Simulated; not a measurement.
**Charge state −1 of N_i (4-fold void) in AlN (F-43m)**

Aim: the structure, spin and electronic states of N_i (4-fold void) in AlN (F-43m) with charge −1. The model is a cell of 54 host atoms with 1 N put in.

Main program and level: unnamed code; plane-wave PAW DFT, r2SCAN, HSE06 and PBE0; relaxation and single points of a defect supercell at fixed charge in a uniform background.

### Step 1. The starting structure

The cell holds 55 atoms: 27 Al and 28 N. Its edges and angles: a = 9.269 Å, b = 9.269 Å, c = 9.269 Å, α = 60.0°, β = 60.0°, γ = 60.0°. It derives from AlN (space group F-43m). Nearest the centre at fractional (0.250, 0.917, 0.250): N55 at 0.00 Å, Al21 at 1.89 Å, Al19 at 1.89 Å, Al3 at 1.89 Å, Al33 at 1.89 Å, N20 at 2.18 Å, N4 at 2.18 Å, N2 at 2.18 Å. The cell carries charge −1.

Structure file:

```xyz
55
Lattice="0.0000 6.5542 6.5542 6.5542 0.0000 6.5542 6.5542 6.5542 0.0000" Properties=species:S:1:pos:R:3 pbc="T T T"
Al    0.0000    0.0000    0.0000
N     1.0924    1.0924    1.0924
Al    2.1847    2.1847    0.0000
N     3.2771    3.2771    1.0924
Al    4.3695    4.3695    0.0000
N     5.4618    5.4618    1.0924
Al    2.1847    0.0000    2.1847
N     3.2771    1.0924    3.2771
Al    4.3695    2.1847    2.1847
N     5.4618    3.2771    3.2771
Al    6.5542    4.3695    2.1847
N     7.6466    5.4618    3.2771
Al    4.3695    0.0000    4.3695
N     5.4618    1.0924    5.4618
Al    6.5542    2.1847    4.3695
N     7.6466    3.2771    5.4618
Al    8.7389    4.3695    4.3695
N     9.8313    5.4618    5.4618
Al    0.0000    2.1847    2.1847
N     1.0924    3.2771    3.2771
Al    2.1847    4.3695    2.1847
N     3.2771    5.4618    3.2771
Al    4.3695    6.5542    2.1847
N     5.4618    7.6466    3.2771
Al    2.1847    2.1847    4.3695
N     3.2771    3.2771    5.4618
Al    4.3695    4.3695    4.3695
N     5.4618    5.4618    5.4618
Al    6.5542    6.5542    4.3695
N     7.6466    7.6466    5.4618
Al    4.3695    2.1847    6.5542
N     5.4618    3.2771    7.6466
Al    6.5542    4.3695    6.5542
N     7.6466    5.4618    7.6466
Al    8.7389    6.5542    6.5542
N     9.8313    7.6466    7.6466
Al    0.0000    4.3695    4.3695
N     1.0924    5.4618    5.4618
Al    2.1847    6.5542    4.3695
N     3.2771    7.6466    5.4618
Al    4.3695    8.7389    4.3695
N     5.4618    9.8313    5.4618
Al    2.1847    4.3695    6.5542
N     3.2771    5.4618    7.6466
Al    4.3695    6.5542    6.5542
N     5.4618    7.6466    7.6466
Al    6.5542    8.7389    6.5542
N     7.6466    9.8313    7.6466
Al    4.3695    4.3695    8.7389
N     5.4618    5.4618    9.8313
Al    6.5542    6.5542    8.7389
N     7.6466    7.6466    9.8313
Al    8.7389    8.7389    8.7389
N     9.8313    9.8313    9.8313
N     7.6466    3.2771    7.6466
```

Known beforehand: the electronic dielectric constant, 4.64, and the static one, 8.51, computed on the host (DFPT, PBEsol, on the r2SCAN cell), and a cell off the functional's own equilibrium shifts the ionic part.

The cell's shortest repeat is 9.3 Å.

The run is spin-polarised, with the moment locked to 2 μB.

### Step 2. Relaxation, r2SCAN

Random displacements of about 0.05 Å break the site symmetry at the start, so that the relaxation can reach a distorted minimum if there is one. Forces are taken at one point at (¼, ¼, ¼). The cell holds 1 electron more than the neutral one, with a uniform background that keeps it neutral on the whole. The moment is locked at 2 μB to get this spin state; other moments, where tried, are runs of their own.

Input file qm1_M2.relax/input.yaml:

```yaml
crystal:
  lattice:
    - [0.0, 2.18472995, 2.18472995]
    - [2.18472995, 0.0, 2.18472995]
    - [2.18472995, 2.18472995, 0.0]
  atoms:
    - { symbol: Al, position: [0.0, 0.0, 0.0] }
    - { symbol: "N", position: [0.25, 0.25, 0.25] }
  supercell: [3, 3, 3]
  defects: [{ interstitial: { symbol: "N", position: [0.25, 0.916667, 0.25] } }]
total_charge: -1
basis:
  ecutwfc: 500
  xc_grid: 2
hamiltonian:
  xc: r2scan
  pseudopotentials: { kind: paw, paw: { folder: soft_1 } }
kpoints:
  mp_grid: { grid: [1, 1, 1], shift: [0.25, 0.25, 0.25] }
magnetization:
  spin_polarized: true
  initial_magnetization: 2
  spin_locking: { lock_magnetization: hard }
scf:
  occupations: { method: fixed }
  max_iter: 60
output:
  forces: true
  charged_corrections:
    epsilon: 4.64
    static_epsilon: 8.51
    defect_position: [0.25, 0.916667, 0.25]
relax:
  f_tol: 0.02
  max_steps: 60
  random_displacement: { amplitude: 0.05, seed: 5405 }
checkpoint:
  write: "../qm1_M2.relax.run"
  compress: false
  write_wavefunctions: true
  write_every: 100000
```

Command:

```console
$ dft run input.yaml --threads 8 --pin off --max-ram 18841MiB --backend cpu --events-out ev --progress --plain --runs-dir out
```

Numbers of over 12 decimals in the logs are rounded to 6 here.

Output:

```text
[... repeated set-up lines and file paths are left out, and long positions are rounded to six places ...]
Warning: This run holds its total moment fixed (magnetization.spin_locking.lock_magnetization: hard) and mixes its density by anderson or broyden (scf.mixing.algorithm, typed or taken by auto). [...]
Engine: dft, aarch64-unknown-linux-gnu
Pseudopotentials: kind: paw
Pseudopotential: Al, paw, valence charge 3, recommended cutoff 500 eV (meta_gga), soft_1/Al.paw
Pseudopotential: N, paw, valence charge 5, recommended cutoff 500 eV (meta_gga), soft_1/N.paw
Functional definition: r2SCAN
  parameter k0 = 0.174
  parameter k1 = 0.065
  parameter a1 = 4.9479
  exchange = r2scan_x(k0 = k0, k1 = k1, a1 = a1)
  correlation = r2scan_c
Crystal: 55 atoms, lattice volume = 563.102 Å³
Basis set: ecut = 500 eV, 14331 PW (Γ), exchange–correlation on 144×144×144 points (8 copies of the dense FFT grid, shifted against one another)
Bands: 167, of which v1, the nominal top of the filled ones, is band 111 counted from 1 (110 counted from 0)
Symmetry: 1 space group operations
k-points: 1
Non-local potential: Al, projectors of the file, l = 0: 2, l = 1: 2, l = 2: 1
Non-local potential: N, projectors of the file, l = 0: 2, l = 1: 2, l = 2: 1
PAW form: soft (Blöchl's): semilocal exchange-correlation on the pseudo side does not see the compensation charge
PAW frozen core: Al, regenerated for the run's functional (the file was generated under x = pbe(κ = 0.804, μ = 0.219515), c = pbe(β = 0.066725))
PAW frozen core: N, regenerated for the run's functional (the file was generated under x = pbe(κ = 0.804, μ = 0.219515), c = pbe(β = 0.066725))
PAW one-centre angular grid: Al, 302 points (default); XC on 160 Gauss nodes
PAW one-centre angular grid: N, 302 points (default); XC on 160 Gauss nodes
Initial density: superposition of atomic densities (chi_scale 0.1, normalization cell, long waves kept (reshape's long-wave potential 0.15 eV rms))
Starting moments: Σ|m| = 2 μB on 55 of 55 sites
Initial wavefunctions: pseudopotential atomic-orbital guess
Functional: x = r2scan, c = r2scan; τ floored in thin density (d = 2e-4 eV/Å³)
SCF iter   1: F=—  HF=-25455.985281 eV  |F-HF|=—  |Δ(HF+E_count)|=         —  Δρ=6.84e-2 (↑6.84e-2 ↓6.69e-2)  dr2=1.22e2  dr2_τ=3.79e0  dr2_m=1.03e0  M=2.000 μB ∫|m|=2.018 μB  β_m=1.20  ethr=3.10e-3  ⟨swp⟩=5.0  Hψ=1088  notcnv=0  defer=104
preconditioner: auto → Resta (q_TF=auto, 2.336 Å⁻¹)  ε∞=3.4  [insulator: Δε(μ)=0.045 eV  Ē_g=15.199 eV  n_scr=112 (ndim 8)  ℏωp=23.3 eV  f_vac=0.000  ε∞_Penn≈3.4]
spin=Collinear: Resta preconditioning applied to the charge; magnetization (m = ρ↑ − ρ↓) channel mixes plain (no charge-response kernel on spin).
SCF iter   2: F=—  HF=-25433.589945 eV  |F-HF|=—  |Δ(HF+E_count)|=    2.24e1  Δρ=3.52e-2 (↑3.52e-2 ↓3.52e-2)  dr2=3.41e1  dr2_τ=2.68e-1  dr2_m=1.34e-2  M=2.000 μB ∫|m|=2.170 μB  β_m=1.20  ethr=3.10e-3  ⟨swp⟩=3.0  Hψ=586  notcnv=0  defer=107  κ⁻¹=1.0e0(r=1)
SCF iter   3: F=—  HF=-25430.105209 eV  |F-HF|=—  |Δ(HF+E_count)|=    3.48e0  Δρ=1.78e-2 (↑1.78e-2 ↓1.77e-2)  dr2=4.43e0  dr2_τ=5.11e-2  dr2_m=8.52e-3  M=2.000 μB ∫|m|=2.210 μB  β_m=1.20  ethr=3.10e-3  ⟨swp⟩=3.0  Hψ=525  notcnv=0  defer=107  κ⁻¹=6.8e-2(r=2)
SCF iter   4: F=—  HF=-25430.670702 eV  |F-HF|=—  |Δ(HF+E_count)|=   5.65e-1  Δρ=1.18e-2 (↑1.18e-2 ↓1.18e-2)  dr2=1.58e0  dr2_τ=2.30e-2  dr2_m=1.14e-3  M=2.000 μB ∫|m|=2.205 μB  β_m=1.20  ethr=1.99e-3  ⟨swp⟩=2.0  Hψ=294  notcnv=0  defer=108  κ⁻¹=6.5e-3(r=3)
SCF iter   5: F=—  HF=-25430.841539 eV  |F-HF|=—  |Δ(HF+E_count)|=   1.71e-1  Δρ=2.23e-3 (↑1.75e-3 ↓2.23e-3)  dr2=4.02e-2  dr2_τ=1.13e-3  dr2_m=3.20e-3  M=2.000 μB ∫|m|=2.188 μB  β_m=1.20  ethr=7.12e-4  ⟨swp⟩=2.0  Hψ=322  notcnv=0  defer=107  κ⁻¹=5.2e-4(r=4)
SCF iter   6: F=—  HF=-25430.855691 eV  |F-HF|=—  |Δ(HF+E_count)|=   1.42e-2  Δρ=1.84e-3 (↑1.18e-3 ↓1.84e-3)  dr2=2.17e-2  dr2_τ=2.45e-4  dr2_m=1.00e-3  M=2.000 μB ∫|m|=2.188 μB  β_m=1.20  ethr=1.81e-5  ⟨swp⟩=2.5  Hψ=459  notcnv=0  defer=108  κ⁻¹=1.2e-4(r=5)
SCF iter   7: F=—  HF=-25430.861372 eV  |F-HF|=—  |Δ(HF+E_count)|=   5.68e-3  Δρ=1.91e-3 (↑1.03e-3 ↓1.91e-3)  dr2=1.96e-2  dr2_τ=1.33e-4  dr2_m=1.25e-3  M=2.000 μB ∫|m|=2.184 μB  β_m=1.20  ethr=9.76e-6  ⟨swp⟩=2.5  Hψ=459  notcnv=0  defer=108  κ⁻¹=2.2e-5(r=6)
SCF iter   8: F=—  HF=-25430.864031 eV  |F-HF|=—  |Δ(HF+E_count)|=   2.66e-3  Δρ=1.98e-3 (↑1.02e-3 ↓1.98e-3)  dr2=2.08e-2  dr2_τ=1.17e-4  dr2_m=1.38e-3  M=2.000 μB ∫|m|=2.182 μB  β_m=1.20  ethr=8.85e-6  ⟨swp⟩=2.0  Hψ=431  notcnv=0  defer=108  κ⁻¹=1.4e-6(r=7)
SCF iter   9: F=—  HF=-25430.858349 eV  |F-HF|=—  |Δ(HF+E_count)|=   5.68e-3  Δρ=1.80e-3 (↑9.67e-4 ↓1.80e-3)  dr2=1.78e-2  dr2_τ=1.39e-4  dr2_m=1.27e-3  M=2.000 μB ∫|m|=2.187 μB  β_m=1.20  ethr=8.85e-6  ⟨swp⟩=2.5  Hψ=518  notcnv=0  defer=108  κ⁻¹=8.3e-7(r=8)
SCF iter  10: F=—  HF=-25430.846623 eV  |F-HF|=—  |Δ(HF+E_count)|=   1.17e-2  Δρ=2.01e-3 (↑7.82e-4 ↓2.01e-3)  dr2=2.11e-2  dr2_τ=2.43e-4  dr2_m=3.08e-3  M=2.000 μB ∫|m|=2.202 μB  β_m=1.20  ethr=8.02e-6  ⟨swp⟩=3.0  Hψ=466  notcnv=0  defer=108  κ⁻¹=8.1e-7(r=8)
SCF iter  11: F=—  HF=-25430.849380 eV  |F-HF|=—  |Δ(HF+E_count)|=   2.76e-3  Δρ=1.97e-3 (↑7.71e-4 ↓1.97e-3)  dr2=1.97e-2  dr2_τ=2.19e-4  dr2_m=3.31e-3  M=2.000 μB ∫|m|=2.199 μB  β_m=1.20  ethr=8.02e-6  ⟨swp⟩=2.5  Hψ=459  notcnv=0  defer=108  κ⁻¹=1.1e-5(r=8)
SCF iter  12: F=—  HF=-25430.849552 eV  |F-HF|=—  |Δ(HF+E_count)|=   1.72e-4  Δρ=2.00e-3 (↑7.72e-4 ↓2.00e-3)  dr2=2.01e-2  dr2_τ=2.29e-4  dr2_m=3.38e-3  M=2.000 μB ∫|m|=2.199 μB  β_m=1.20  ethr=8.02e-6  ⟨swp⟩=1.5  Hψ=233  notcnv=0  defer=102  κ⁻¹=1.1e-6(r=8)
SCF iter  13: F=—  HF=-25430.806961 eV  |F-HF|=—  |Δ(HF+E_count)|=   4.26e-2  Δρ=5.07e-3 (↑5.59e-4 ↓5.07e-3)  dr2=9.57e-2  dr2_τ=1.66e-3  dr2_m=2.93e-2  M=2.000 μB ∫|m|=2.189 μB  β_m=1.20  ethr=8.02e-6  ⟨swp⟩=4.5  Hψ=856  notcnv=0  defer=108  κ⁻¹=6.9e-5(r=8)
SCF iter  14: F=—  HF=-25430.808341 eV  |F-HF|=—  |Δ(HF+E_count)|=   1.38e-3  Δρ=5.89e-3 (↑3.30e-4 ↓5.89e-3)  dr2=1.02e-1  dr2_τ=1.56e-3  dr2_m=4.59e-2  M=2.000 μB ∫|m|=2.193 μB  β_m=1.20  ethr=8.02e-6  ⟨swp⟩=4.5  Hψ=1113  notcnv=0  defer=108  κ⁻¹=2.5e-5(r=8)
SCF iter  15: F=—  HF=-25430.808809 eV  |F-HF|=—  |Δ(HF+E_count)|=   4.68e-4  Δρ=5.84e-3 (↑3.28e-4 ↓5.84e-3)  dr2=9.54e-2  dr2_τ=1.53e-3  dr2_m=4.54e-2  M=2.000 μB ∫|m|=2.193 μB  β_m=1.20  ethr=8.02e-6  ⟨swp⟩=2.5  Hψ=459  notcnv=0  defer=108  κ⁻¹=2.7e-5(r=8)
SCF iter  16: F=—  HF=-25430.877659 eV  |F-HF|=—  |Δ(HF+E_count)|=   6.89e-2  Δρ=1.55e-3 (↑2.55e-4 ↓1.55e-3)  dr2=9.92e-3  dr2_τ=1.47e-4  dr2_m=3.01e-3  M=2.000 μB ∫|m|=2.178 μB  β_m=1.20  ethr=8.02e-6  ⟨swp⟩=4.0  Hψ=659  notcnv=0  defer=108  κ⁻¹=2.3e-5(r=8)
[...]
SCF iter   2: F=—  HF=-25434.355861 eV  |F-HF|=—  |Δ(HF+E_count)|=   1.26e-3  Δρ=6.11e-4 (↑6.06e-4 ↓6.11e-4)  dr2=7.73e-3  dr2_τ=2.85e-5  dr2_m=1.64e-5  M=2.000 μB ∫|m|=2.209 μB  β_m=1.20  ethr=6.18e-6  ⟨swp⟩=2.0  Hψ=575  notcnv=0  defer=108  κ⁻¹=1.0e0(r=1)
SCF iter   3: F=—  HF=-25434.354682 eV  |F-HF|=—  |Δ(HF+E_count)|=   1.18e-3  Δρ=3.46e-4 (↑3.46e-4 ↓3.45e-4)  dr2=2.43e-3  dr2_τ=1.21e-5  dr2_m=7.07e-6  M=2.000 μB ∫|m|=2.210 μB  β_m=1.20  ethr=3.48e-6  ⟨swp⟩=2.0  Hψ=237  notcnv=0  defer=102  κ⁻¹=9.5e-2(r=2)
SCF iter   4: F=—  HF=-25434.354477 eV  |F-HF|=—  |Δ(HF+E_count)|=   2.05e-4  Δρ=1.15e-4 (↑1.10e-4 ↓1.15e-4)  dr2=1.84e-4  dr2_τ=1.98e-6  dr2_m=2.64e-6  M=2.000 μB ∫|m|=2.210 μB  β_m=1.20  ethr=1.10e-6  ⟨swp⟩=2.0  Hψ=409  notcnv=0  defer=102  κ⁻¹=5.5e-3(r=3)
SCF iter   5: F=—  HF=-25434.354498 eV  |F-HF|=—  |Δ(HF+E_count)|=   2.11e-5  Δρ=6.24e-5 (↑6.24e-5 ↓6.09e-5)  dr2=4.79e-5  dr2_τ=5.08e-7  dr2_m=8.00e-7  M=2.000 μB ∫|m|=2.209 μB  β_m=1.20  ethr=8.28e-8  ⟨swp⟩=2.0  Hψ=427  notcnv=0  defer=102  κ⁻¹=2.3e-3(r=4)
SCF iter   6: F=—  HF=-25434.354278 eV  |F-HF|=—  |Δ(HF+E_count)|=   2.20e-4  Δρ=3.19e-5 (↑3.13e-5 ↓3.19e-5)  dr2=1.32e-5  dr2_τ=1.28e-7  dr2_m=1.08e-7  M=2.000 μB ∫|m|=2.209 μB  β_m=1.20  ethr=2.16e-8  ⟨swp⟩=2.5  Hψ=427  notcnv=0  defer=102  κ⁻¹=2.9e-4(r=5)
SCF iter   7: F=—  HF=-25434.354282 eV  |F-HF|=—  |Δ(HF+E_count)|=   3.87e-6  Δρ=9.71e-6 (↑9.23e-6 ↓9.71e-6)  dr2=1.12e-6  dr2_τ=2.32e-8  dr2_m=4.73e-8  M=2.000 μB ∫|m|=2.209 μB  β_m=1.20  ethr=5.95e-9  ⟨swp⟩=2.0  Hψ=427  notcnv=0  defer=102  κ⁻¹=4.4e-5(r=6)
SCF iter   8: F=—  HF=-25434.354282 eV  |F-HF|=—  |Δ(HF+E_count)|=   6.63e-7  Δρ=4.74e-6 (↑4.69e-6 ↓4.74e-6)  dr2=2.36e-7  dr2_τ=3.83e-9  dr2_m=1.72e-9  M=2.000 μB ∫|m|=2.209 μB  β_m=1.20  ethr=5.04e-10  ⟨swp⟩=2.0  Hψ=454  notcnv=0  defer=102  κ⁻¹=9.4e-6(r=7)
SCF iter   9: F=-25434.354283 eV  HF=-25434.354283 eV  |F-HF|=5.39e-8  |Δ(HF+E_count)|=   1.45e-7  Δρ=2.74e-6 (↑2.68e-6 ↓2.74e-6)  dr2=6.97e-8  dr2_τ=1.10e-9  dr2_m=6.03e-10  M=2.000 μB ∫|m|=2.209 μB  ethr=4.50e-11  ⟨swp⟩=3.0  Hψ=786  notcnv=0
SCF 10 converged in 9 iterations: F = -25434.354283 eV  dr2 = 6.97e-8
relax step  10: F+E_penalty+E_count = -25434.35428270 eV  Δ(F+E_penalty+E_count) = -1.360e-3 eV  max|allowed force component| = 1.847e-2 eV/Å  Δτ_max = 0.0096 Å  (9 SCF iters, accepted)
NSCF: frozen V_eff on 1 k-points
the band table was solved once a step of the walk had ended and its energy, with any forces and stress, was formed, with the checks that follow a solve (1919 applications of the Hamiltonian). They found nothing against the state; [...]
iter 1 solved again at ethr=3.14e-11 eV; its pass at ethr=3.10e-3 eV (dr2=6.97e-8 eV) is discarded
SCF iter   1: F=—  HF=-25434.354283 eV  |F-HF|=—  |Δ(HF+E_count)|=         —  Δρ=2.74e-6 (↑2.68e-6 ↓2.74e-6)  dr2=6.97e-8  dr2_τ=1.10e-9  dr2_m=6.03e-10  M=2.000 μB ∫|m|=2.209 μB  β_m=1.20  ethr=3.14e-11  ⟨swp⟩=1.0  Hψ=934  notcnv=0
SCF iter   2: F=-25434.354283 eV  HF=-25434.354283 eV  |F-HF|=3.23e-8  |Δ(HF+E_count)|=   2.74e-8  Δρ=1.99e-6 (↑1.99e-6 ↓1.99e-6)  dr2=3.96e-8  dr2_τ=5.51e-10  dr2_m=3.54e-11  M=2.000 μB ∫|m|=2.209 μB  ethr=3.14e-11  ⟨swp⟩=2.5  Hψ=565  notcnv=0
SCF 11 converged in 2 iterations: F = -25434.354283 eV  dr2 = 3.96e-8
NSCF: frozen V_eff on 1 k-points
the band table was solved once a step of the walk had ended and its energy, with any forces and stress, was formed, with the checks that follow a solve (1285 applications of the Hamiltonian). They found nothing against the state; [...]
SCF converged after 2 iterations
Stability not checked: this state was not tested for a lower state beside it, because the mixer in use, unlike msr1, does not test its closes by its own steps (another_mixer; see scf.mixing.algorithm and scf.lower_state_search)
Magnetization: 2.0000 μB (112.0000 up, 110.0000 down)
Absolute magnetization: 2.2129 μB (∫|ρ↑−ρ↓|, with the PAW one-centre terms)
Spin contamination: 0.0113 ħ² per cell (⟨S²⟩ above its minimum at these occupations)
Per-site moments (μB) at R_I (Å): [(0.00190113, 0.761830), (0.145753, 0.759275), (0.00335448, 0.765973), [... 52 left out ...]
Free energy (F): -25434.354283 eV
Harris-Foulkes:  -25434.354283 eV  (|F-HF|=3.23e-8)
Internal energy: -25434.354283 eV  (E = F + TS)
E sigma→0 (E₀):  -25434.354283 eV
Fermi energy:    8.150952 (↑ 8.032276, ↓ 8.150952) eV
--- Per-component energies (eV) ---
  E_band       = 354.843356
  E_kinetic    = 4427.731125
  E_local      = -5903.907990  (includes V_loc(G=0)·N_el)
  E_nonlocal   = 1217.516993
  E_hartree    = 2206.259327
  E_xc         = -2672.449653
  E_vxc        = -3284.965389  (∫ρ·V_xc dr)
  E_paw        = -16468.056944  (= ΣΔE_a)
  E_vpaw       = -689.554703  (= ΣTr[D̂ρ^β])
  E_aug_tail   = -0.000080  (compensation charges beyond the density's cutoff)
  E_vtau       = 175.504920  (kinetic-family band-sum trace: ∫τ·v_τ [+ j·A + Jᵃ·Aᵃ] dr)
  E_ewald      = -8238.996327
  E_core_change = -2.450733  (= ΣΔE_core)
  E_smearing   = -0.000000  (= −TS)
  E_closure    = 0.000000  (closes the sum)
  E_deformation_potential = -17.392568  (in the stress; not in F)
  Σ components = -25434.354283   (vs F -25434.354283, Δ=0.00e0)
--- Forces (eV/Å), atoms counted from 1 ---
  atom   1  Al     0.00220190    -0.00150115    -0.00197961
  atom   2  N     -0.00171300    -0.01669631     0.00121615
  atom   3  Al     0.01629604    -0.00742565    -0.00987449
  atom   4  N     -0.01851599     0.00165984     0.00366872
  [... 14 atoms left out ...]
  atom  19  Al    -0.00784393    -0.00372627     0.00389369
  atom  20  N     -0.00177172     0.00423885    -0.00327413
  atom  21  Al     0.01169006     0.01070561     0.00410612
  [... 10 atoms left out ...]
  atom  32  N      0.01658425    -0.00089589    -0.00300794
  atom  33  Al    -0.00676214     0.01170073     0.00378098
  atom  34  N     -0.00428080     0.00488584     0.00156203
  [... 20 atoms left out ...]
  atom  55  N      0.00021403     0.01006737     0.00939348
  max |Σ_I F_I| component: 7.01e-3 eV/Å
--- Charged-cell corrections in eV (Makov–Payne, q = -1.000 e, ε = 8.510) ---
  F (periodic)     = -25434.354283  (uncorrected; the corrections below are reported, never added to it)
  E_corr1          = +0.295917  (monopole, q²α_M/2εL)
  F Makov-Payne    = -25434.058366  (F + E_corr1; no measured alignment; for a localised charge, not one spread in a band: unchecked)
  no potential alignment in this run, which stands beside a crystal: run the host's input off dft write-host-input, and read the two finished runs by dft place-levels (neither reads a slab, a wire or a sheet, whose cell leaves a vacuum)
--- Band table (eV) ---
  k-point 0 ↑: bands = ["-9.4668", "-8.5893", "-8.0259", "-7.7249", [... 159 left out ...] "18.7497", "18.9422", "18.9619", "19.1930"]
  k-point 0 ↓: bands = ["-8.9503", "-8.2240", "-7.8952", "-7.6705", [... 159 left out ...] "18.7722", "18.9513", "18.9735", "19.2168"]
--- Relaxed structure (10 steps of the walk, 8 accepted, 0 SCFs on fresh bases) ---
  F+E_penalty+E_count = -25434.35428270 eV   max|allowed force component| = 1.847e-2 eV/Å
  atoms:
    - { symbol: Al, position: [0.001984, -0.000632, -0.002318] }
    - { symbol: N, position: [0.077222, 0.090311, 0.075312] }
    - { symbol: Al, position: [0.005202, -0.013203, 0.335749] }
    - { symbol: N, position: [0.076152, 0.090553, 0.422957] }
    [... 14 atoms left out ...]
    - { symbol: Al, position: [0.337318, 0.003722, 0.004231] }
    - { symbol: N, position: [0.436668, 0.103075, 0.062105] }
    - { symbol: Al, position: [0.338144, 0.004542, 0.318691] }
    [... 10 atoms left out ...]
    - { symbol: N, position: [0.424021, 0.743550, 0.075200] }
    - { symbol: Al, position: [0.320343, 0.671599, 0.335785] }
    - { symbol: N, position: [0.424073, 0.742668, 0.422904] }
    [... 20 atoms left out ...]
    - { symbol: N, position: [0.250223, 0.916686, 0.251486] }
```

It took 1.8 min on 8 threads of Arm Neoverse V1, shared host; peak memory 1.9 GiB.

The steps of the relaxation:

```
step  energy less that of the first step (eV)  largest force component (eV/Å)
   1                                   0.0000                          4.6282
   2                                  -2.5876                          2.3266
   3                                  -2.9754                          1.6143
   4                                  -3.4252                          0.3440
   5                                  -3.4440                          0.2449
   6                                  -3.4347                          0.2884
   7                                  -3.4574                          0.0975
   8                                  -3.4587                          0.0704
   9                                  -3.4290                          0.3597
  10                                  -3.4601                          0.0185
```

Relaxation steps 6, 9 were tried and not accepted.

The atoms that moved most (Å, from the sites as typed, ahead of the random displacement, the mean shift of all atoms taken out):

```
atom      dx      dy      dz  length
 N20  -0.002  -0.002   0.258   0.258
 N16   0.001   0.001  -0.256   0.256
Al21  -0.059  -0.059   0.059   0.102
Al33   0.056  -0.063  -0.055   0.101
 Al3  -0.063   0.056  -0.055   0.100
Al19   0.060   0.059   0.048   0.097
  N4   0.096   0.000  -0.002   0.096
 N34   0.000   0.095  -0.002   0.095
```

The largest force component ends at 0.0185 eV/Å, within the tolerance of 0.02 eV/Å. The energy fell by 3.46 eV, counted from the randomly displaced start.

Neighbours of N55 at the end:

```
atom  distance (Å)
Al21         1.842
 Al3         1.857
Al33         1.857
Al19         1.873
 N34         2.263
  N4         2.263
  N2         2.289
 N32         2.290
```

(Continued in part 2 of 3.)

[Logs are printed without paths, hosts, clocks, repeated set-up lines and the standing remarks that a program may print on its own settings, such as how far it seeks lower states.]

[Hosts, paths, dates, database ids (printed as entryN), source tags and the programs' standing remarks are cut or masked in the printed files.]

[A defect's name tells the site on which it was built; relaxed atoms can leave that site.]

[For some hosts the program warned that the k-mesh of the response run may be too coarse for force constants and the static dielectric constant; such warnings are not shown here.]
